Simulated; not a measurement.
# Quasiparticle gap of SnSO (1T monolayer (Janus))

How far does one-shot GW move the PBE gap of SnSO (1T monolayer (Janus))?

Main program and level: unnamed code; PBE, then G0W0 on it, plane waves, PAW.

### Step 1. The structure

The cell holds 3 atoms: 1 Sn, 1 O and 1 S. Its edges and angles: a = 3.463 Å, b = 3.463 Å, c = 28.200 Å, α = 90.0°, β = 90.0°, γ = 120.0°. Vacuum lies along c.

The structure was relaxed with PBE. The runs that relaxed it are not among those shown. The Coulomb interaction is cut off across the vacuum.

### Step 2. The PBE band structure

Levels along a band path, at the cheap level, show where the edges lie and whether the meshes to come will hold them.

This step: DFT, PBE, plane waves, PAW; PAW set soft_1.

input.yaml reads:

```yaml
crystal:
  lattice:
    - [3.4627542036, 0.0, 0.0]
    - [-1.7313771018, 2.9988331074, 0.0]
    - [0.0, 0.0, 28.2]
  atoms:
    - { symbol: Sn, position: [0.0, 0.0, 0.5105366103] }
    - { symbol: O, position: [0.3333333333, 0.6666666667, 0.5439475184] }
    - { symbol: S, position: [0.6666666667, 0.3333333333, 0.4560524816] }
  periodic: [true, true, false]
kpoints:
  mp_grid: { grid: [6, 6, 1] }
  band_path:
    path:
      - [0, 0, 0]
      - [0.5, 0, 0]
      - [0.3333333333333, 0.3333333333333, 0]
      - [0, 0, 0]
    npoints: 10
hamiltonian:
  xc: pbe
  pseudopotentials: { kind: paw, paw: { folder: soft_1 } }
scf:
  occupations: { method: fermi_dirac, width: 0.02 }
  n_extra_bands: 5
output:
  eigenvalues: true
  write_density: true
  write_potential: true
  elf: true
  volumetric_format: npy
```

Launch:

```sh
> dft run input.yaml --threads 4 --pin off --max-ram 17510MiB --backend cpu --events-out ev --progress --plain --runs-dir out
```

Numbers of over 12 decimals in the logs are rounded to 6 here.

Output:

```text
scf.n_extra_bands = 5 over 13 filled bands (N_el = 26.0): the run solves 18 bands
Engine: dft, aarch64-unknown-linux-gnu
Pseudopotentials: kind: paw
Pseudopotential: Sn, paw, valence charge 14, recommended cutoff 420 eV (normal), soft_1/Sn.paw
Pseudopotential: O, paw, valence charge 6, recommended cutoff 420 eV (normal), soft_1/O.paw
Pseudopotential: S, paw, valence charge 6, recommended cutoff 420 eV (normal), soft_1/S.paw
Functional definition: PBE
  parameter kappa = 0.804
  parameter beta = 0.066725
  exchange = pbe_x(kappa = kappa, mu = beta*pi^2/3)
  correlation = pbe_c(beta = beta)
Crystal: 3 atoms, lattice volume = 292.835 Å³
Basis set: ecut = 420 eV, 5741 PW (Γ)
Bands: 18, of which v1, the nominal top of the filled ones, is band 13 counted from 1 (12 counted from 0)
Symmetry: 6 space group operations
Space group: P3m1 (ITA 156), of the structure as read, at distance tolerance 6.6e-5 Å
k-points: 7 of 36 (time reversal used)
Non-local potential: Sn, projectors of the file, l = 0: 2, l = 1: 2, l = 2: 2, l = 3: 1
Non-local potential: O, projectors of the file, l = 0: 2, l = 1: 2, l = 2: 1
Non-local potential: S, projectors of the file, l = 0: 2, l = 1: 2, l = 2: 1
PAW form: soft (Blöchl's): semilocal exchange-correlation on the pseudo side does not see the compensation charge
PAW one-centre angular grid: Sn, 590 points (default); XC on 64 Gauss nodes
PAW one-centre angular grid: O, 110 points (default); XC on 64 Gauss nodes
PAW one-centre angular grid: S, 110 points (default); XC on 64 Gauss nodes
Initial density: superposition of atomic densities (neutral atoms: chi_scale 0, normalization atom)
Initial wavefunctions: pseudopotential atomic-orbital guess
Functional: x = pbe(κ = 0.804, μ = 0.219515), c = pbe(β = 0.066725)
SCF iter   1: F=—  HF=-7495.523143 eV  |F-HF|=—  |Δ(HF+E_count)|=         —  Δρ=4.68e-2  dr2=7.49e0  ethr=3.10e-3  ⟨swp⟩=16.6  Hψ=1319  notcnv=0
preconditioner: auto → none  [insulator: Δε(μ)=1.372 eV  Ē_g=17.630 eV  σ=0.020 eV  W_gap=1.00  n_scr=16 (ndim 8)  ℏωp=11.1 eV  f_vac=0.778  D(μ)=0.00/eV (n_scr^D=0)  ε∞_Penn≈1.4]
SCF iter   2: F=—  HF=-7495.299414 eV  |F-HF|=—  |Δ(HF+E_count)|=   2.24e-1  Δρ=5.69e-2  dr2=1.23e1  ethr=3.10e-3  ⟨swp⟩=5.6  Hψ=467  notcnv=0  defer=7
SCF iter   3: F=—  HF=-7493.948855 eV  |F-HF|=—  |Δ(HF+E_count)|=    1.35e0  Δρ=1.40e-2  dr2=2.93e0  ethr=3.10e-3  ⟨swp⟩=5.9  Hψ=443  notcnv=0  defer=6
SCF iter   4: F=—  HF=-7493.600596 eV  |F-HF|=—  |Δ(HF+E_count)|=   3.48e-1  Δρ=8.12e-3  dr2=1.91e-1  ethr=3.10e-3  ⟨swp⟩=3.7  Hψ=220  notcnv=0  defer=6
SCF iter   5: F=—  HF=-7493.587462 eV  |F-HF|=—  |Δ(HF+E_count)|=   1.31e-2  Δρ=3.20e-3  dr2=3.90e-2  ethr=7.35e-4  ⟨swp⟩=4.6  Hψ=350  notcnv=0  defer=6
SCF iter   6: F=—  HF=-7493.581998 eV  |F-HF|=—  |Δ(HF+E_count)|=   5.46e-3  Δρ=1.10e-3  dr2=5.68e-3  ethr=1.50e-4  ⟨swp⟩=4.1  Hψ=275  notcnv=0  defer=6
SCF iter   7: F=—  HF=-7493.581289 eV  |F-HF|=—  |Δ(HF+E_count)|=   7.08e-4  Δρ=2.02e-4  dr2=1.65e-4  ethr=2.19e-5  ⟨swp⟩=3.9  Hψ=260  notcnv=0  defer=6
SCF iter   8: F=—  HF=-7493.581328 eV  |F-HF|=—  |Δ(HF+E_count)|=   3.84e-5  Δρ=4.59e-5  dr2=7.78e-6  ethr=6.35e-7  ⟨swp⟩=3.4  Hψ=267  notcnv=0  defer=6
SCF iter   9: F=—  HF=-7493.581379 eV  |F-HF|=—  |Δ(HF+E_count)|=   5.16e-5  Δρ=1.43e-5  dr2=1.41e-6  ethr=2.99e-8  ⟨swp⟩=3.1  Hψ=266  notcnv=0  defer=6
SCF iter  10: F=—  HF=-7493.581379 eV  |F-HF|=—  |Δ(HF+E_count)|=   1.95e-7  Δρ=4.31e-6  dr2=1.82e-7  ethr=5.42e-9  ⟨swp⟩=2.6  Hψ=217  notcnv=0  defer=6
SCF iter  11: F=-7493.581379 eV  HF=-7493.581379 eV  |F-HF|=2.97e-9  |Δ(HF+E_count)|=   3.41e-8  Δρ=1.23e-6  dr2=3.61e-9  ethr=3.85e-10  ⟨swp⟩=15.3  Hψ=594  notcnv=0
SCF 1 converged in 11 iterations: F = -7493.581379 eV  dr2 = 3.61e-9
  greatest PAW one-centre occupation: 0.994 electrons in one spin orbital (limit 2), on the Sn atom at site 0 (counted from 0), in its partial waves of l = 2
NSCF: frozen V_eff on 31 k-points
WARN: The output density's exchange-correlation potential varies sharply where the density is thin. Do not read a vacuum level from v_tot or v_xc, or from such a field of the output density. On a cell that repeats whose density bears no net charge and no dipole along the vacuum's axis use v_es (v_loc + v_h of the components); under efield.dipole_correction with no amplitude use v_es + v_field, which holds any externa [...]
SCF converged after 11 iterations
Free energy (F): -7493.581379 eV
Harris-Foulkes:  -7493.581379 eV  (|F-HF|=2.97e-9)
Internal energy: -7493.581379 eV  (E = F + TS)
E sigma→0 (E₀):  -7493.581379 eV
Fermi energy:    -5.942325 eV
--- Per-component energies (eV) ---
  E_band       = -474.321706
  E_kinetic    = 441.253049
  E_local      = -36289.032871  (includes V_loc(G=0)·N_el)
  E_nonlocal   = 231.877568
  E_hartree    = 17887.031126
  E_xc         = -284.884034
  E_vxc        = -252.578436  (∫ρ·V_xc dr)
  E_paw        = -5143.145916  (= ΣΔE_a)
  E_vpaw       = -379.905021  (= ΣTr[D̂ρ^β])
  E_aug_tail   = 0.001015  (compensation charges beyond the density's cutoff)
  E_ewald      = 15663.318683
  E_smearing   = -0.000000  (= −TS)
  E_closure    = 0.000000  (closes the sum)
  Σ components = -7493.581379   (vs F -7493.581379, Δ=0.00e0)
--- Band table (eV; the first three rows and the last of 7) ---
  k-point 0: bands = [... 9 lower, -9.0106, -7.9746, -6.3767, -6.3767, -5.5218, -1.7730 (-1.7730°), -0.4259 (-0.4306°), -0.2252, ... 1 higher]
  k-point 1: bands = [... 9 lower, -9.2872, -7.8901, -7.6725, -6.5983, -4.6407, -1.5036 (-1.5035°), -0.1905 (-0.1917°), 0.2080, ... 1 higher]
  k-point 2: bands = [... 9 lower, -9.8118, -8.8375, -7.6090, -6.9280, -4.1490, -1.8036, 0.1937 (0.1937°), 1.2478, ... 1 higher]
  k-point 6: bands = [... 9 lower, -10.3908, -10.0076, -7.8067, -7.3797, -3.4369, -0.3365, 0.5569, 0.7769, ... 1 higher]
  ° read free of the cell's end (the report's vacuum.weakly_bound_levels)
```

Run time: 4.2 s. Hardware: 4 threads of Arm Neoverse V1, shared host; peak memory 0.48 GiB; 15 s of CPU time.

Numbers from this step:

| Quantity | Value |
| --- | --- |
| filled bands | 13 |
| gap | 0.8549 eV |
| valence top at | Γ |
| conduction bottom at | Γ |
| least direct gap | 0.8549 eV |
| cell height | 28.20 Å |
| thickness between outer atoms | 2.479 Å |
| ionisation potential (top face) | 6.432 eV |
| electron affinity (top face) | 5.577 eV |

The gap is direct, at Γ.

The electronic bands at the labelled points (eV, zero at the top of the highest nominally filled band):

```
  point  band 10  band 11  band 12  band 13  band 14  band 15  band 16  band 17
      Γ    -2.63    -1.60     0.00     0.00     0.85     4.60     5.95     6.15
halfway    -3.18    -2.17    -1.30    -0.40     2.22     4.51     6.53     7.10
      M    -3.68    -2.43    -1.17    -0.68     1.84     4.92     6.72     7.26
halfway    -4.12    -2.74    -1.29    -1.06     2.47     5.99     6.66     7.24
      K    -4.01    -3.63    -1.43    -1.00     2.94     6.04     6.93     7.15
halfway    -3.59    -2.06    -1.36    -0.86     2.49     5.04     6.52     7.50
      Γ    -2.63    -1.60     0.00     0.00     0.85     4.60     5.95     6.15
```

Electrostatic potential energy in the ca plane at fractional y = 0.000, with atoms of Sn within 0.2 Å of it. With pseudopotentials it is smooth inside the atoms' cores, unlike the true potential.

Ten even steps from '0' (-28 eV) to '9' (0 eV), each cell a mean:
```
99999999999999999999840484047999999999999999
99999999999999999999862000268999999999999999
99999999999999999998876434689999999999999999
99999999999999999987777777889999999999999999
99999999999999999987678888889999999999999999
99999999999999999988777666789999999999999999
99999999999999999998874101478999999999999999
99999999999999999999850131058999999999999999
99999999999999999999740796047899999999999999
```
Columns run along c (16.0 Å, from fractional 0.20 to 0.77 of the cell; values clipped at the 3rd and 97th percentile), rows up along a (3.5 Å). Atoms in or near the plane, at fractional coordinates: Sn at (0.51, 0.00).

Valence density in the ca plane at fractional y = 0.000, with atoms of Sn within 0.2 Å of it. It is the smooth field of the valence electrons, not physical close to the nuclei.

Ten steps, logarithmic in the rise over the least value, from '0' (0 e/Å³) to '9' (11 e/Å³), each cell a mean:
```
00000000000000000001126898520000000000000000
00000000000000000011223665310000000000000000
00000000000000000012222332211000000000000000
00000000000000000123332222221000000000000000
00000000000000000123332212221000000000000000
00000000000000000122332222221000000000000000
00000000000000000011223444211000000000000000
00000000000000000001125787420000000000000000
00000000000000000000126999620000000000000000
```
Columns run along c (16.0 Å, from fractional 0.20 to 0.77 of the cell), rows up along a (3.5 Å). Atoms in or near the plane, at fractional coordinates: Sn at (0.51, 0.00).

(Part 1 of 2 ends here.)

[Paths, hosts, dates, memory and timing lines, banners, echoed tables and standing remarks are left out of the program output.]

[Logs are printed without paths, hosts, clocks, repeated set-up lines and the standing remarks that a program may print on its own settings, such as how far it seeks lower states.]

[Runs of the session that timed out or met a known fault of the program may be left out.]

[Cells called generated may have been cut or substituted from an entry of the Crystallography Open Database or the Materials Project.]

[Hosts, paths, dates, database ids (printed as entryN), source tags and the programs' standing remarks are cut or masked in the printed files.]
